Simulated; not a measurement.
# Changing one interface of NiSi2/Si/NiSi2, part 5 of 7

The clean NiSi2/Si/NiSi2 junction against two with a changed interface. Both electrodes are NiSi2 fluorite(111) turned by 180 degrees (type B); the barrier is Si diamond(111) (whole bilayers). In the first transport cell, after relaxation, the nearest pair of electrode and barrier is Si–Si at 2.37 Å, along the normal, at the lower face and Si–Si at 2.37 Å, along the normal, at the upper one. Added layers are forced onto the same net, whatever their own spacing. All share a net of side 3.854 Å, which strains the lower electrode by +0.4 % and the barrier by -0.4 %, against typed lattice constants near PBE's. The first steps treat the bulk electrodes alone.

PBE DFT, plane waves, PAW files (the session's first sound run).

So far, transmission at the Fermi level (a spin, zone mean): step 4 (T(E) of the junction, inserted clean, atomic planes in the barrier 6) 0.106; step 5 (conductance on a fine mesh, inserted clean, atomic planes in the barrier 6) 0.0975.

## Step 7: The open system: T(E), inserted 1 monolayer of La at the left face, gap between the electrodes 14.87 Å

This step: PBE DFT, plane waves, PAW files; ballistic transmission by layer matching between semi-infinite leads.

System of this step: NiSi2/1 monolayer of La/Si/NiSi2. The cell holds 57 atoms: 40 Si, 16 Ni and 1 La. Cell: a = 3.854 Å, b = 3.854 Å, c = 79.483 Å, α = 90.0°, β = 90.0°, γ = 120.0°. Regions: left electrode, 25 atoms (17 Si and 8 Ni); barrier, 7 atoms (1 La and 6 Si); right electrode, 25 atoms (17 Si and 8 Ni). Vacuum lies along c.

A wide window again for the changed junction, to set beside the clean one.

input.yaml reads:

```yaml
crystal:
  lattice:
    - [3.854, 0.0, 0.0]
    - [-1.927, 3.3376619062, 0.0]
    - [0.0, 0.0, 79.4826414886]
  atoms:
    - { symbol: Si, position: [0.0, 0.0, 0.0880695441] }
    - { symbol: Si, position: [0.33333333, 0.66666667, 0.1077709297] }
    - { symbol: Ni, position: [0.0, 0.0, 0.1177646153] }
    - { symbol: Si, position: [0.66666667, 0.33333333, 0.1277583009] }
    - { symbol: Si, position: [0.0, 0.0, 0.1474596865] }
    - { symbol: Ni, position: [0.66666667, 0.33333333, 0.1574533721] }
    - { symbol: Si, position: [0.33333333, 0.66666667, 0.1674470577] }
    - { symbol: Si, position: [0.66666667, 0.33333333, 0.1871484432] }
    - { symbol: Ni, position: [0.33333333, 0.66666667, 0.1971421288] }
    - { symbol: Si, position: [0.0, 0.0, 0.2071358144] }
    - { symbol: Si, position: [0.33333333, 0.66666667, 0.2268372] }
    - { symbol: Ni, position: [0.0, 0.0, 0.2368308856] }
    - { symbol: Si, position: [0.66666667, 0.33333333, 0.2468245712] }
    - { symbol: Si, position: [0.0, 0.0, 0.2665259568] }
    - { symbol: Ni, position: [0.66666667, 0.33333333, 0.2765196424] }
    - { symbol: Si, position: [0.33333333, 0.66666667, 0.286513328] }
    - { symbol: Si, position: [0.66666667, 0.33333333, 0.3062147136] }
    - { symbol: Ni, position: [0.33333333, 0.66666667, 0.3162083992] }
    - { symbol: Si, position: [0.0, 0.0, 0.3262020848] }
    - { symbol: Si, position: [0.33333333, 0.66666667, 0.3459034704] }
    - { symbol: Ni, position: [0.0, 0.0, 0.3558971559] }
    - { symbol: Si, position: [0.66666667, 0.33333333, 0.3658908415] }
    - { symbol: Si, position: [0.0, 0.0, 0.3855922271] }
    - { symbol: Ni, position: [0.66666667, 0.33333333, 0.3955859127] }
    - { symbol: Si, position: [0.33333333, 0.66666667, 0.4062246482] }
    - { symbol: La, position: [0.66666667, 0.33333333, 0.4344592567] }
    - { symbol: Si, position: [0.66666667, 0.33333333, 0.4736318541] }
    - { symbol: Si, position: [0.0, 0.0, 0.4836595237] }
    - { symbol: Si, position: [0.0, 0.0, 0.5136635937] }
    - { symbol: Si, position: [0.33333333, 0.66666667, 0.5235781177] }
    - { symbol: Si, position: [0.33333333, 0.66666667, 0.5534990572] }
    - { symbol: Si, position: [0.66666667, 0.33333333, 0.5634102722] }
    - { symbol: Si, position: [0.66666667, 0.33333333, 0.5933068867] }
    - { symbol: Ni, position: [0.33333333, 0.66666667, 0.6044140873] }
    - { symbol: Si, position: [0.0, 0.0, 0.6144077729] }
    - { symbol: Si, position: [0.33333333, 0.66666667, 0.6341091585] }
    - { symbol: Ni, position: [0.0, 0.0, 0.6441028441] }
    - { symbol: Si, position: [0.66666667, 0.33333333, 0.6540965296] }
    - { symbol: Si, position: [0.0, 0.0, 0.6737979152] }
    - { symbol: Ni, position: [0.66666667, 0.33333333, 0.6837916008] }
    - { symbol: Si, position: [0.33333333, 0.66666667, 0.6937852864] }
    - { symbol: Si, position: [0.66666667, 0.33333333, 0.713486672] }
    - { symbol: Ni, position: [0.33333333, 0.66666667, 0.7234803576] }
    - { symbol: Si, position: [0.0, 0.0, 0.7334740432] }
    - { symbol: Si, position: [0.33333333, 0.66666667, 0.7531754288] }
    - { symbol: Ni, position: [0.0, 0.0, 0.7631691144] }
    - { symbol: Si, position: [0.66666667, 0.33333333, 0.7731628] }
    - { symbol: Si, position: [0.0, 0.0, 0.7928641856] }
    - { symbol: Ni, position: [0.66666667, 0.33333333, 0.8028578712] }
    - { symbol: Si, position: [0.33333333, 0.66666667, 0.8128515568] }
    - { symbol: Si, position: [0.66666667, 0.33333333, 0.8325529423] }
    - { symbol: Ni, position: [0.33333333, 0.66666667, 0.8425466279] }
    - { symbol: Si, position: [0.0, 0.0, 0.8525403135] }
    - { symbol: Si, position: [0.33333333, 0.66666667, 0.8722416991] }
    - { symbol: Ni, position: [0.0, 0.0, 0.8822353847] }
    - { symbol: Si, position: [0.66666667, 0.33333333, 0.8922290703] }
    - { symbol: Si, position: [0.0, 0.0, 0.9119304559] }
kpoints:
  mp_grid: { grid: [8, 8, 1] }
scf:
  occupations: { method: fermi_dirac, width: 0.1 }
  max_iter: 150
hamiltonian:
  xc: pbe
output:
  transmission:
    kmesh: [12, 12]
    e_range: [-3, 3]
    de: 0.1
    leads: [[10, 13], [43, 46]]
  dos: { projected: true, e_range: [-6, 5], de: 0.05 }
  write_potential: true
  write_density: true
  volumetric_format: npy
  elf: true
```

On the command line:

```sh
$ dft run input.yaml --threads 8 --pin off --max-ram 24576MiB --backend cpu --events-out ev --progress --plain --runs-dir out
```

Numbers of over 12 decimals in the logs are rounded to 6 here.

Log:

```text
La: projections on atomic orbitals take those of the free atom [Kr 4d10] 4f0 5s2 5p6 5d1 6s2, of charge +0.00 (hamiltonian.pseudopotentials.projection_atoms); the dataset's partial waves leave at most 1.9e-5 of an orbital's norm unspanned inside its sphere
[...]
Crystal: 57 atoms, lattice volume = 1022.413 Å³
Basis set: ecut = 420 eV, 20017 PW (Γ)
Bands: 287, of which v1, the nominal top of the filled ones, is band 230 counted from 1 (229 counted from 0)
Symmetry: 6 space group operations
[...]
k-points: 10 of 64 (time reversal used)
[...]
SCF iter   1: F=—  HF=-125132.823122 eV  |F-HF|=—  |Δ(HF+E_count)|=         —  Δρ=1.46e-2  dr2=8.17e1  ethr=1.77e-3  ⟨swp⟩=8.5  Hψ=14333  notcnv=0  defer=48
[...]
SCF iter  13: F=-125132.249399 eV  HF=-125132.249399 eV  |F-HF|=1.23e-8  |Δ(HF+E_count)|=   7.39e-9  Δρ=8.82e-7  dr2=1.99e-8  ethr=2.18e-11  ⟨swp⟩=19.2  Hψ=11174  notcnv=0
SCF 1 converged in 13 iterations: F = -125132.249399 eV  dr2 = 1.99e-8
[...]
transmission: 168 of 1653 steps passed
transmission: 333 of 1653 steps passed
[...]
transmission: 1653 of 1653 steps passed
[...]
SCF converged after 13 iterations
Free energy (F): -125132.249399 eV
[...]
Internal energy: -125131.652636 eV  (E = F + TS)
E sigma→0 (E₀):  -125131.951018 eV
Entropy (-TS):   -0.596763 eV (-10.470 meV/atom)
Fermi energy:    8.574884 eV
[...]
--- Band table (eV; the first three rows and the last of 10) ---
  k-point 0: bands = [... 226 lower, 9.6036, 9.6060, 9.6131, 9.8158, 9.8158, 9.8210, 9.8770, 9.8824, ... 53 higher]
  k-point 1: bands = [... 226 lower, 9.2091, 9.2549, 9.3206, 9.3440, 9.4159, 9.4405, 9.4528, 9.5033, ... 53 higher]
  k-point 2: bands = [... 226 lower, 8.3970, 8.4803, 8.5040, 8.6068, 8.6072, 8.7234, 8.7401, 8.8091, ... 53 higher]
  k-point 9: bands = [... 226 lower, 7.2798, 7.3458, 7.6928, 8.0090, 8.0116, 8.1829, 8.7917, 8.9864, ... 53 higher]
--- Transmission ---
  basis      : 121 plane waves across, 87 finite elements along
  points     : 19, standing for a mesh of 12 x 12
[...]
channels       : 1.076389e0 a spin
[...]
slowest decay  : 0.0148 /Å at (0.3333, 0.1667)
[...]
channels       : 1.076389e0 a spin
[...]
slowest decay  : 0.0246 /Å at (0.3333, 0.1667)
  junction   : crystal 0 to crystal 1, 20.40 to 59.08 Å
    transmission   : 8.823134e-2 a spin
[...]
```

Wall time 4.6 min (8 threads of Arm Neoverse V2, shared host); peak memory 10 GiB; 33 min of CPU time.

Numbers from this step:

```
free energy                                         : -125132.2494 eV
Fermi energy                                        : 8.575 eV
transmission at the Fermi level (a spin, zone mean) : 0.08823
channels of the lower lead                          : 1.076
channels of the upper lead                          : 1.076
potential step in the lower lead                    : 13.1 meV
potential step in the upper lead                    : 10.6 meV
```

One spin. Transmission, zone mean against energy, zero at the Fermi level:

energy (eV), transmission, zone mean and a bar:
```
    -3.00      0.050 ##
    -2.80      0.089 #####
    -2.70      0.240 ###############
    -2.50      0.075 ####
    -2.40      0.178 ###########
    -2.20      0.242 ###############
    -2.00      0.130 ########
    -1.90      0.120 #######
    -1.80      0.199 ############
    -1.70      0.106 ######
    -1.50      0.050 ##
    -1.40      0.041 ##
    -1.20      0.056 ###
    -1.10      0.068 ####
    -0.90      0.061 ###
    -0.70      0.051 ##
    -0.60      0.091 #####
    -0.40      0.140 ########
    -0.20      0.083 #####
    -0.10      0.107 ######
     0.00      0.088 #####
     0.10      0.030 #
     0.20      0.058 ###
     0.40      0.015 
     0.60      0.021 
     0.70      0.037 ##
     0.90      0.041 ##
     1.10      0.139 ########
     1.20      0.123 #######
     1.40      0.077 ####
     1.50      0.052 ##
     1.70      0.083 #####
     1.90      0.039 ##
     2.00      0.048 ##
     2.20      0.447 #############################
     2.30      0.460 ##############################
     2.40      0.452 #############################
     2.50      0.373 ########################
     2.70      0.412 ###########################
     2.80      0.452 #############################
     3.00      0.402 ##########################
```

One spin. Table of open channels, zone mean by energy, zero at the Fermi level:

| energy (eV) | lower lead | upper lead |
| --- | --- | --- |
| -3.00 | 1.11 | 1.11 |
| -2.80 | 1.51 | 1.42 |
| -2.60 | 1.67 | 1.67 |
| -2.40 | 1.67 | 1.76 |
| -2.20 | 1.76 | 1.76 |
| -2.00 | 1.80 | 1.80 |
| -1.80 | 1.84 | 1.84 |
| -1.60 | 1.63 | 1.72 |
| -1.30 | 1.40 | 1.40 |
| -1.10 | 1.15 | 1.15 |
| -0.90 | 1.02 | 1.02 |
| -0.70 | 0.979 | 0.979 |
| -0.50 | 0.688 | 0.688 |
| -0.30 | 0.701 | 0.701 |
| -0.10 | 1.12 | 1.12 |
| 0.00 | 1.08 | 1.08 |
| 0.10 | 1.12 | 1.20 |
| 0.30 | 1.41 | 1.41 |
| 0.50 | 1.58 | 1.58 |
| 0.70 | 1.76 | 1.67 |
| 0.90 | 1.97 | 1.84 |
| 1.10 | 2.05 | 2.05 |
| 1.30 | 1.59 | 1.59 |
| 1.60 | 0.986 | 1.03 |
| 1.80 | 0.569 | 0.611 |
| 2.00 | 1.33 | 1.24 |
| 2.20 | 2.74 | 2.74 |
| 2.40 | 2.93 | 2.93 |
| 2.60 | 3.17 | 3.17 |
| 2.80 | 3.25 | 3.25 |
| 3.00 | 2.71 | 2.71 |

Transmission over k1 and k2. At 0.0000 eV from the Fermi level; zeros and values more than six decades under the largest are shown at that floor.

log10 of the mean of each cell; the least values stand at a floor. Values, 12 rows by 12 columns:
```
-3.2 -2.8 -2.9 -6.1 -6.1 -2.9 -2.8 -3.2 -4.2 -6.1 -6.1 -4.2
-6.1 -2.9 -2.1 -1.3 -3.8 -1.3 -2.1 -2.9 -6.1 -6.1 -6.1 -6.1
-6.1 -6.1 -1.3 -1.0 -0.6 -0.6 -1.0 -1.3 -6.1 -6.1 -6.1 -6.1
-6.1 -6.1 -3.8 -0.6 -0.3 -0.1 -0.3 -0.6 -3.8 -6.1 -6.1 -4.2
-3.2 -2.9 -1.3 -0.6 -0.1 -1.1 -1.1 -0.1 -0.6 -1.3 -2.9 -3.2
-3.7 -2.8 -2.1 -1.0 -0.3 -1.1 -1.2 -1.1 -0.3 -1.0 -2.1 -2.8
-3.2 -3.2 -2.9 -1.3 -0.6 -0.1 -1.1 -1.1 -0.1 -0.6 -1.3 -2.9
-6.1 -4.2 -6.1 -6.1 -3.8 -0.6 -0.3 -0.1 -0.3 -0.6 -3.8 -6.1
-6.1 -6.1 -6.1 -6.1 -6.1 -1.3 -1.0 -0.6 -0.6 -1.0 -1.3 -6.1
-6.1 -6.1 -6.1 -6.1 -6.1 -2.9 -2.1 -1.3 -3.8 -1.3 -2.1 -2.9
-3.2 -4.2 -6.1 -6.1 -4.2 -3.2 -2.8 -2.9 -6.1 -6.1 -2.9 -2.8
-3.7 -3.2 -6.1 -6.1 -6.1 -3.2 -3.7 -3.2 -6.1 -6.1 -6.1 -3.2
```
Columns: k1 (b1) from -0.5 to 0.417; rows upwards: k2 (b2) from -0.5 to 0.417.

Open channels of the lower lead over k1 and k2. At 0.0000 eV from the Fermi level.

Values, 12 rows by 12 columns:
```
1.00 1.00 1.00 0.00 0.00 1.00 1.00 1.00 1.00 0.00 0.00 1.00
0.00 1.00 1.00 2.00 1.00 2.00 1.00 1.00 0.00 0.00 0.00 0.00
0.00 0.00 2.00 3.00 2.00 2.00 3.00 2.00 0.00 0.00 0.00 0.00
0.00 0.00 1.00 2.00 3.00 1.00 3.00 2.00 1.00 0.00 0.00 1.00
1.00 1.00 2.00 2.00 1.00 2.00 2.00 1.00 2.00 2.00 1.00 1.00
1.00 1.00 1.00 3.00 3.00 2.00 2.00 2.00 3.00 3.00 1.00 1.00
1.00 1.00 1.00 2.00 2.00 1.00 2.00 2.00 1.00 2.00 2.00 1.00
0.00 1.00 0.00 0.00 1.00 2.00 3.00 1.00 3.00 2.00 1.00 0.00
0.00 0.00 0.00 0.00 0.00 2.00 3.00 2.00 2.00 3.00 2.00 0.00
0.00 0.00 0.00 0.00 0.00 1.00 1.00 2.00 1.00 2.00 1.00 1.00
1.00 1.00 0.00 0.00 1.00 1.00 1.00 1.00 0.00 0.00 1.00 1.00
1.00 1.00 0.00 0.00 0.00 1.00 1.00 1.00 0.00 0.00 0.00 1.00
```
Columns: k1 (b1) from -0.5 to 0.417; rows upwards: k2 (b2) from -0.5 to 0.417.

Projected DOS an atom over height of the atomic layer and energy from the Fermi level. Layers: Si Si Ni Si Si Ni Si Si Ni Si Si Ni Si Si Ni Si Si Ni Si Si Ni Si Si Ni Si La Si Si Si Si Si Si Si Ni Si Si Ni Si Si Ni Si Si Ni Si Si Ni Si Si Ni Si Si Ni Si Si Ni Si Si; projections on atoms miss part of the total, and the computed bands can run out at the top of the range; a column is the mean of 4 neighbouring layers, the last of those left over.

Ten even steps from '_' (0.05 states/eV) to '@' (4.04 states/eV), each cell a mean:
```
____________......__________..
____________::....____..____..
__........__@@..__........__..
..__________@@______________..
..__________::______________..
______....__::______....______
____________________________..
____________..______________..
____________::______________..
____________..__..____________
..________....__..________..::
..________..........______....
..........::....::............
....::....--....--::....::....
::::--..::++....::==::::--::..
----##==--++......**====##--__
....--....::__....::....--::__
....::....::____..::....::..__
..::::::::::____..--::::::::__
..::::::::..______::::::::..__
__........________........____
______________________________
```
Columns: height of the atomic layer (Å) from 8.77 to 72.5 (not evenly spaced); rows upwards: energy from the Fermi level (eV) from -6 to 3.25.

ELF in the ca plane at fractional y = 0.333, with atoms of Si and Ni and La within 0.2 Å of it. It is the smooth field of the valence electrons, not physical close to the nuclei.

Ten even steps from '0' (0.02) to '9' (0.94), each cell a mean:
```
11245542112589875555677543322234676554432234
00011110002577657887556642100124664566322222
00000000001453337997433431000014433366225532
00000000001443337997442431000013423366235532
00011110002576547887446642000024654466223322
11235532112589876566677643211235676655422223
22578874223578863223554445544455444444454455
34699986433456531001232346666665332233456654
34699986433456531001232346666665322233456654
23579875323578753113454445554554444434455555
```
Columns run along c (16.0 Å, from fractional 0.50 to 0.70 of the cell), rows up along a (3.9 Å). Atoms in or near the plane, at fractional coordinates: Si at (0.56, 0.67), Si at (0.59, 0.67), Si at (0.65, 0.67), Ni at (0.68, 0.67).

Electrostatic potential energy in the ca plane at fractional y = 0.333, with atoms of Si and Ni and La within 0.2 Å of it. With pseudopotentials it is smooth inside the atoms' cores, unlike the true potential.

Values in eV, 6 rows by 16 columns, each cell a mean:
```
  9  10   8  -5   2   3  -4   9  -5 -19   5   7  -6   9  12  11
  8  11   7 -35 -19 -19 -37   7 -22 -28  -3  -6 -41   2  12  12
  8  11   7 -29 -14 -13 -30   7 -19 -32  -1  -2 -34   4  12  12
  8   9   8   3   6   7   4   9   1  -8   7   9   3   9  12  10
  5   6   5   8   9   6   7   8   9   7  10  12   9   7  10   6
  5   7   6   8   9   6   7   8   8   6  10  12   9   8  11   7
```
Columns run along c (16.0 Å, from fractional 0.32 to 0.52 of the cell; values clipped at the 3rd and 97th percentile), rows up along a (3.9 Å). Atoms in or near the plane, at fractional coordinates: Si at (0.37, 0.67), Ni at (0.40, 0.67), La at (0.43, 0.67), Si at (0.47, 0.67).

Valence density in the ca plane at fractional y = 0.333, with atoms of Si and Ni and La within 0.2 Å of it. It is the smooth field of the valence electrons, not physical close to the nuclei.

Ten steps, logarithmic in the rise over the least value, from '0' (0 e/Å³) to '9' (30 e/Å³), each cell a mean:
```
10000001111111112211000122210000111110000000
10000001111111135531001233321001111110000000
10000001110111269962112333332111100110000000
10000001110111269962112333332111100110000000
10000001111111136631101333331001111110000000
10000001111111112211000123210000111110000000
11100111111100111111000011100000011110000011
11111111110000111111000000000000000110000111
11111111110000111111000000000000000110000112
11111111111000111111000001000000001110000011
```
Columns run along c (16.0 Å, from fractional 0.32 to 0.52 of the cell), rows up along a (3.9 Å). Atoms in or near the plane, at fractional coordinates: Si at (0.37, 0.67), Ni at (0.40, 0.67), La at (0.43, 0.67), Si at (0.47, 0.67).

At the Fermi level the transmission is 0.088, as a zone mean for one spin on this coarse mesh. In the worse lead the potential repeats within 13 meV, which the program lets pass.

[end of part 5 of 7]

[Logs are printed without paths, hosts, clocks, repeated set-up lines and the standing remarks that a program may print on its own settings, such as how far it seeks lower states.]

[Hosts, paths, dates, database ids (printed as entryN), source tags and the programs' standing remarks are cut or masked in the printed files.]
